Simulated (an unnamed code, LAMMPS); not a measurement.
# How settings change the result for glassy 33Al2O3-67P2O5 (mol %) (57 atoms), part 2 of 3

One fixed geometry of glassy 33Al2O3-67P2O5 (mol %) (57 atoms) is solved on a ladder of settings. A setting counts as converged where the r.m.s. difference of forces stays under 1 % of the r.m.s. force.

unnamed code; Kohn-Sham DFT, PBE, PAW (set soft_2), plane waves.

The cell: 6 Al, 12 P and 39 O. The quench rate of 60 K/ps is many orders above laboratory rates. The starting topology of bonds comes from the classical model. The Brillouin zone is sampled at Γ only, in a cell whose shortest periodic width is 9 Å.

So far. Step 4 (Functional RPBE): Forces differ from the reference by 70 meV/Å r.m.s., 5.3 % of their size; the pressure by +3.0 GPa and the gap by +0.013 eV.

### Step 5. Cutoff 350 eV

The basis is cut, and this run measures the price in accuracy. It goes from 420 to 350 eV.

This step: Kohn-Sham DFT, PBE, PAW (set soft_2), plane waves (unnamed code).

Contents of input.yaml:

```yaml
crystal:
  lattice:
    - [9.2584, 0.0, 0.0]
    - [0.0, 9.2584, 0.0]
    - [0.0, 0.0, 9.2584]
  atoms:
    [... the 57 atom lines of step 3 ...]
kpoints:
  mp_grid: { grid: [1, 1, 1] }
hamiltonian:
  xc: pbe
scf:
  occupations: { method: gaussian, width: 0.05 }
output:
  forces: true
  stress: true
  populations: true
  dos:
    method: { smearing: { sigma: 0.15 } }
    de: 0.1
    projected: { site_lists: { Al: [Al], O: [O], P: [P] } }
  eigenvalues: true
basis:
  ecutwfc: "350 eV"
```

On the command line:

```sh
$ dft run input.yaml --threads 4 --pin off --max-ram 8192MiB --backend cpu --events-out ev --progress --plain --runs-dir out
```

Numbers of over 12 decimals in the logs are rounded to 6 here.

Log:

```text
Warning: basis.ecutwfc = 350 eV is below the records' recommended 420 eV, and the density's cutoff is lower with it unless basis.ecutrho_ratio is high enough to keep the records' density cutoff: compare with a run at a higher cutoff
[...]
Crystal: 57 atoms, lattice volume = 793.611 Å³
Basis set: ecut = 350 eV, 11753 PW (Γ), exchange–correlation on 120×120×120 points (8 copies of the dense FFT grid, shifted against one another)
Bands: 213, of which v1, the nominal top of the filled ones, is band 156 counted from 1 (155 counted from 0)
Symmetry: 1 space group operations
[...]
k-points: 1
[...]
SCF iter   1: F=—  HF=-34446.973635 eV  |F-HF|=—  |Δ(HF+E_count)|=         —  Δρ=7.83e-3  dr2=5.27e-1  ethr=1.77e-3  ⟨swp⟩=7.0  Hψ=1122  notcnv=0  defer=38
[...]
SCF iter   9: F=—  HF=-34446.825768 eV  |F-HF|=—  |Δ(HF+E_count)|=   7.57e-7  Δρ=7.79e-6  dr2=4.09e-7  ethr=5.73e-10  ⟨swp⟩=3.0  Hψ=306  notcnv=0  defer=52
SCF iter  10: F=-34446.825767 eV  HF=-34446.825768 eV  |F-HF|=3.75e-8  |Δ(HF+E_count)|=   3.41e-8  Δρ=3.40e-6  dr2=7.89e-8  ethr=3.21e-11  ⟨swp⟩=23.0  Hψ=1466  notcnv=0
SCF 1 converged in 10 iterations: F = -34446.825767 eV  dr2 = 7.89e-8
[...]
SCF converged after 10 iterations
Free energy (F): -34446.825767 eV
[...]
Internal energy: -34446.825767 eV  (E = F + TS)
E sigma→0 (E₀):  -34446.825767 eV
Fermi energy:    4.829928 eV
[...]
Σ components = -34446.825767   (vs F -34446.825767, Δ=0.00e0)
--- Forces (eV/Å), atoms counted from 1 ---
  atom   1  Al    -1.60795013    -1.35318521     1.08998250
  atom   2  Al     0.51250117    -1.85291889    -1.84253851
  atom   3  Al    -0.35792466    -1.74117509    -1.41964734
  atom   4  Al    -0.55108599     2.12280361    -1.21150137
[...]
atom  57  O     -0.20886332     3.74104686     0.45107240
  max |Σ_I F_I| component: 2.56e-4 eV/Å
--- Stress (GPa, compression-positive) ---
        1.611029      -0.587742      -2.969476
       -0.587745       4.441401       0.321310
       -2.969467       0.321308      -0.396439
  P = ⅓ Tr σ = 1.8853 GPa (18.853 kbar)
--- Band table (eV) ---
[...]
--- Löwdin populations: 57 sites ---
  site symbol       q [e]
     0     Al      1.5985
     1     Al      1.5566
     2     Al      1.5348
[...]
56      O      6.7119
  spilling = 0.015890 (of n_electrons = 312.000000)
```

The job ended after 5.4 s (4 threads of Arm Neoverse V2, shared host; peak memory 0.7 GiB).

The program notes that the cutoff lies under the one recommended for these potentials.

Forces differ from the reference by 7.5 meV/Å r.m.s., 0.56 % of their size, within a tolerance of 1 %; the energy by +62 meV/atom, the pressure by -0.100 GPa and the gap by -0.008 eV.

### Step 6. Support functions medium

The cell is solved in localised support functions. Besides, the program derives a nominal cutoff of 464 eV for this run, against the reference's 420.

This step: Kohn-Sham DFT, PBE, PAW (set soft_2), localised support functions (medium) (unnamed code).

Changes to input.yaml since step 5:

```diff
@@ -13,2 +13,4 @@
   occupations: { method: gaussian, width: 0.05 }
+  eigensolver: { kind: { support_functions: { accuracy: medium } } }
+  max_iter: 150
 output:
@@ -22,3 +24 @@
   eigenvalues: true
-basis:
-  ecutwfc: "350 eV"
```

Log:

```text
Warning: scf.eigensolver.kind.support_functions: disabling space-group detection — the functions' gradient is summed over unrotated k-points, so no spatial operation reduces the k-mesh or symmetrises the density; time reversal is kept, so that k and −k are solved as one point where they differ and the mesh holds both, and exact exchange and, on two spinor components, a DFT+U term hold to it where the run has them: [...]
Warning: basis.ecutwfc = 464 eV, auto-derived: no grid that the accuracy of the support functions lays serves the files at the lower one that their records recommend; a deck with other species or settings can derive another value
settings of this run that can trade accuracy for cost: scf.eigensolver.kind.support_functions [...]
[...]
Crystal: 57 atoms, lattice volume = 793.611 Å³
Basis set: ecut = 464 eV, 17941 PW (Γ), exchange–correlation on 144×144×144 points (8 copies of the dense FFT grid, shifted against one another)
Bands: 188, of which v1, the nominal top of the filled ones, is band 156 counted from 1 (155 counted from 0)
Symmetry: 1 space group operations
k-points: 1
[...]
SCF iter   1: F=—  HF=-34422.604272 eV  |F-HF|=—  |Δ(HF+E_count)|=         —  Δρ=1.22e-1  dr2=1.16e2  ethr=1.00e-1
[...]
SCF iter  14: F=—  HF=-34450.662553 eV  |F-HF|=—  |Δ(HF+E_count)|=   1.17e-3  Δρ=9.25e-6  dr2=1.21e-6  ethr=1.99e-9  κ⁻¹=3.7e-5(r=7)
SCF iter  15: F=-34450.663451 eV  HF=-34450.663451 eV  |F-HF|=7.12e-8  |Δ(HF+E_count)|=   8.98e-4  Δρ=4.13e-6  dr2=2.28e-7  ethr=3.87e-10
SCF 1 converged in 15 iterations: F = -34450.673680 eV  dr2 = 2.28e-7
[...]
output.dos: on the support functions the solved levels are converged up to 5.267 eV from the Fermi level, so that the curves end at 4.392 eV, below the run's highest bands: a larger scf.n_extra_bands or scf.max_iter (beside forces or a stress its default or more) can extend them
SCF converged after 15 iterations
Stability not checked: this state was not tested for a lower state beside it, because the mixer in use, unlike msr1, does not test its closes by its own steps (another_mixer; see scf.mixing.algorithm and scf.lower_state_search)
Free energy (F): -34450.673680 eV
[...]
Internal energy: -34450.673680 eV  (E = F + TS)
E sigma→0 (E₀):  -34450.673680 eV
Fermi energy:    4.835249 eV
[...]
Σ components = -34450.673680   (vs F -34450.673680, Δ=0.00e0)
--- Forces (eV/Å), atoms counted from 1 ---
  atom   1  Al    -1.60485650    -1.34722715     1.08031302
  atom   2  Al     0.51290838    -1.84803745    -1.83972062
  atom   3  Al    -0.35859934    -1.73440196    -1.41307949
  atom   4  Al    -0.54745036     2.11508711    -1.20698883
[...]
atom  57  O     -0.20990481     3.74045353     0.44259108
  max |Σ_I F_I| component: 1.75e-3 eV/Å
--- Stress (GPa, compression-positive) ---
        1.707940      -0.590521      -2.964093
       -0.590525       4.539966       0.321758
       -2.964085       0.321756      -0.276362
  P = ⅓ Tr σ = 1.9905 GPa (19.905 kbar)
--- Band table (eV) ---
[...]
--- Löwdin populations: 57 sites ---
  site symbol       q [e]
     0     Al      1.6037
     1     Al      1.5614
     2     Al      1.5398
[...]
56      O      6.7067
  spilling = 0.016207 (of n_electrons = 312.000000)
[...]
```

It took 1.8 min on 4 threads; peak memory 2 GiB; 7.1 min of CPU time.

The program notes that the band table was not solved further than the SCF left it and it switched symmetry off.

Keys that differ from the reference: support_functions.accuracy = "medium" and scf.max_iter = 150.

Forces differ from the reference by 0.81 meV/Å r.m.s., 0.060 % of their size, well within a tolerance of 1 %; the energy by -5.4 meV/atom. It took 1.8 min and 15 cycles; the reference's time can't be set against it, since the two runs asked for unlike analyses.

### Step 7. Functional revPBE

This functional strengthens the gradient correction of exchange, which tends to weaken binding against PBE.

This step: Kohn-Sham DFT, revPBE, PAW (set soft_2), plane waves (unnamed code).

Changes to input.yaml since step 6:

```diff
@@ -10,7 +10,5 @@
 hamiltonian:
-  xc: pbe
+  xc: revpbe
 scf:
   occupations: { method: gaussian, width: 0.05 }
-  eigensolver: { kind: { support_functions: { accuracy: medium } } }
-  max_iter: 150
 output:
```

Log:

```text
[...]
Crystal: 57 atoms, lattice volume = 793.611 Å³
Basis set: ecut = 420 eV, 15515 PW (Γ), exchange–correlation on 128×128×128 points (8 copies of the dense FFT grid, shifted against one another)
Bands: 213, of which v1, the nominal top of the filled ones, is band 156 counted from 1 (155 counted from 0)
Symmetry: 1 space group operations
[...]
k-points: 1
[...]
SCF iter   1: F=—  HF=-34540.728894 eV  |F-HF|=—  |Δ(HF+E_count)|=         —  Δρ=6.68e-3  dr2=6.04e-1  ethr=1.77e-3  ⟨swp⟩=7.0  Hψ=1125  notcnv=0  defer=42
[...]
SCF iter   9: F=—  HF=-34540.539292 eV  |F-HF|=—  |Δ(HF+E_count)|=   6.55e-7  Δρ=6.51e-6  dr2=2.94e-7  ethr=6.14e-10  ⟨swp⟩=3.0  Hψ=306  notcnv=0  defer=52
SCF iter  10: F=-34540.539292 eV  HF=-34540.539292 eV  |F-HF|=3.56e-8  |Δ(HF+E_count)|=   1.50e-8  Δρ=3.04e-6  dr2=5.99e-8  ethr=3.21e-11  ⟨swp⟩=22.0  Hψ=1478  notcnv=0
SCF 1 converged in 10 iterations: F = -34540.539292 eV  dr2 = 5.99e-8
[...]
SCF converged after 10 iterations
Free energy (F): -34540.539292 eV
[...]
Internal energy: -34540.539292 eV  (E = F + TS)
E sigma→0 (E₀):  -34540.539292 eV
Fermi energy:    4.996640 eV
[...]
Σ components = -34540.539292   (vs F -34540.539292, Δ=0.00e0)
--- Forces (eV/Å), atoms counted from 1 ---
  atom   1  Al    -1.60719157    -1.33801866     1.08258020
  atom   2  Al     0.54041621    -1.87349670    -1.86046203
  atom   3  Al    -0.37971901    -1.75037866    -1.37716547
  atom   4  Al    -0.56457027     2.13668128    -1.19768262
[...]
atom  57  O     -0.19954912     3.79250328     0.40609039
  max |Σ_I F_I| component: 2.55e-4 eV/Å
--- Stress (GPa, compression-positive) ---
        4.038665      -0.597085      -2.944642
       -0.597089       6.940493       0.367267
       -2.944630       0.367265       2.005912
  P = ⅓ Tr σ = 4.3284 GPa (43.284 kbar)
--- Band table (eV) ---
[...]
--- Löwdin populations: 57 sites ---
  site symbol       q [e]
     0     Al      1.5805
     1     Al      1.5376
     2     Al      1.5156
[...]
56      O      6.7117
  spilling = 0.016153 (of n_electrons = 312.000000)
```

It took 6.2 s on 4 threads; peak memory 0.82 GiB; 23 s of CPU time.

Forces differ from the reference by 51 meV/Å r.m.s., 3.8 % of their size; the pressure by +2.3 GPa and the gap by +0.013 eV.

### Step 8. A changed input

A doubtful change is made on purpose, to see how the program answers.

This step: Kohn-Sham DFT, PBE, PAW (set soft_2), localised support functions (fast) (unnamed code).

input.yaml, the sections that differ from step 7:

```yaml
hamiltonian:
  xc: pbe
scf:
  occupations: { method: gaussian, width: 0.05 }
  eigensolver: { kind: { support_functions: { accuracy: fast } } }
  max_iter: 100
output:
  forces: true
# crystal, kpoints: as in step 7
```

Log:

```text
Error: YAML parse error: error: line 70 column 47: unknown variant `fast`, expected one of low, medium, high
  --> <input>:70:47
   |
68 | scf:
69 |   occupations: { method: gaussian, width: 0.05 }
70 |   eigensolver: { kind: { support_functions: { accuracy: fast } } }
   |                                               ^ unknown variant `fast`, expected one of low, medium, high
71 |   max_iter: 100
72 | output:
   |
```

Run time: 0.03 s. Hardware: 4 threads; peak memory 0.021 GiB.

The run ended with an error.

The program's message: “Error: YAML parse error: error: line 70 column 47: unknown variant `fast`, expected one of low, medium, high”

The fault in the input: an unknown accuracy word (support_functions.accuracy = "fast"). The fix is to type low, medium or high.

### Step 9. Other settings

Changed here: basis.ecutwfc = "250 eV", crystal.symmetry.detect = false and scf.occupations.width = 0.025.

This step: Kohn-Sham DFT, PBE, PAW (set soft_2), plane waves (unnamed code).

Contents of input.yaml:

```yaml
crystal:
  lattice:
    - [9.2584, 0.0, 0.0]
    - [0.0, 9.2584, 0.0]
    - [0.0, 0.0, 9.2584]
  atoms:
    [... the 57 atom lines of step 3 ...]
  symmetry: { detect: false }
kpoints:
  mp_grid: { grid: [1, 1, 1] }
hamiltonian:
  xc: pbe
scf:
  occupations: { method: gaussian, width: 0.025 }
output:
  forces: true
  stress: true
  populations: true
  dos:
    method: { smearing: { sigma: 0.1 } }
    de: 0.1
    projected: { site_lists: { Al: [Al], O: [O], P: [P] } }
  eigenvalues: true
basis:
  ecutwfc: "250 eV"
```

Log:

```text
[...]
Crystal: 57 atoms, lattice volume = 793.611 Å³
Basis set: ecut = 250 eV, 7123 PW (Γ), exchange–correlation on 96×96×96 points (8 copies of the dense FFT grid, shifted against one another)
Bands: 213, of which v1, the nominal top of the filled ones, is band 156 counted from 1 (155 counted from 0)
Symmetry: 1 space group operations
k-points: 1
[...]
SCF iter   1: F=—  HF=-34375.293897 eV  |F-HF|=—  |Δ(HF+E_count)|=         —  Δρ=5.21e-2  dr2=6.80e0  ethr=1.77e-3  ⟨swp⟩=7.0  Hψ=1110  notcnv=0  defer=32
[...]
SCF iter  11: F=-34373.593116 eV  HF=-34373.593116 eV  |F-HF|=2.05e-9  |Δ(HF+E_count)|=   3.65e-9  Δρ=1.68e-6  dr2=2.42e-8  ethr=3.21e-11  ⟨swp⟩=20.0  Hψ=1477  notcnv=0
SCF 1 converged in 11 iterations: F = -34373.593116 eV  dr2 = 2.42e-8
[...]
SCF converged after 11 iterations
Free energy (F): -34373.593116 eV
[...]
Internal energy: -34373.593116 eV  (E = F + TS)
E sigma→0 (E₀):  -34373.593116 eV
Fermi energy:    4.806020 eV
[...]
--- Forces (eV/Å), atoms counted from 1 ---
  atom   1  Al    -1.55369548    -1.26503320     1.10068890
  atom   2  Al     0.69626640    -1.86419150    -1.74931687
  atom   3  Al    -0.42517247    -1.79267034    -1.25329993
  atom   4  Al    -0.54807958     2.09471238    -1.12967288
  atom   5  Al     1.18979458     1.09190297    -0.86807957
  atom   6  Al     2.87945094    -1.69371879     1.26265913
  atom   7  P      1.07934354    -0.64111622     2.47581654
  atom   8  P     -2.23809686     1.06005486    -1.75755429
  atom   9  P     -1.32649671    -0.70264970     3.59563316
  atom  10  P      1.25792746    -1.95511297     1.12422198
  atom  11  P      0.24722853     1.33012365    -2.15115979
  atom  12  P     -1.83604248    -1.96722081     2.84780921
  atom  13  P     -1.39069853    -5.32450422     2.42912024
  atom  14  P      0.09425339     0.54838578     0.97881505
[...]
atom  56  O     -1.14985226    -0.09174699     0.31473147
  atom  57  O     -0.26335066     3.84163763     0.30803225
  max |Σ_I F_I| component: 3.32e-3 eV/Å
--- Stress (GPa, compression-positive) ---
        5.485867      -0.685353      -2.927416
       -0.685358       8.031200       0.349607
       -2.927405       0.349605       3.366490
  P = ⅓ Tr σ = 5.6279 GPa (56.279 kbar)
--- Band table (eV) ---
[...]
--- Löwdin populations: 57 sites ---
  site symbol       q [e]
     0     Al      1.5645
     1     Al      1.5241
     2     Al      1.5049
[...]
56      O      6.7366
  spilling = 0.014716 (of n_electrons = 312.000000)
```

Run time: 4 s. Hardware: 4 threads; peak memory 0.5 GiB.

Forces differ from the reference by 256 meV/Å r.m.s., 19 % of their size, far over a tolerance of 1 %; the pressure by +3.6 GPa and the gap by -0.082 eV.

### Step 10. What each setting buys

Each row is set against the plane-wave reference (Kohn-Sham DFT, PBE, PAW (set soft_2), plane waves; r.m.s. force component 1.34 eV/Å). Energies are set beside the reference only for runs with its functional, potentials and electron count. The program adds a Pulay correction for the finite basis to its stress, so pressure follows the cutoff otherwise than in a code without one. Times are for 4 threads of Arm Neoverse V2, shared host. The reference's time includes ELF and grids, which some other runs skip.

```csv
run,"Δ force, r.m.s. (meV/Å)",share of r.m.s. force (%),Δ energy (meV/atom),Δ pressure (GPa),Δ gap (eV),cycles,time,host memory (GiB)
reference,-,-,-,-,-,10,7.3 s,0.82
functional RPBE,70.5,5.27,-,3.04,0.0129,10,6.9 s,0.83
cutoff 350 eV,7.47,0.559,62.1,-0.0996,-0.008,10,5.4 s,0.70
support functions medium,0.809,0.0605,-5.38,0.0056,-1.0e-4,15,1.8 min,2.0
functional revPBE,50.6,3.78,-,2.34,0.013,10,6.2 s,0.82
"basis.ecutwfc = "250 eV", crystal.symmetry.detect = false and scf.occupations.width = 0.025",256,19.1,-,3.64,-0.082,11,4 s,0.50
```

(Part 2 of 3 ends here.)

[Logs are printed without paths, hosts, clocks, repeated set-up lines and the standing remarks that a program may print on its own settings, such as how far it seeks lower states.]

[Hosts, paths, dates, database ids (printed as entryN), source tags and the programs' standing remarks are cut or masked in the printed files.]
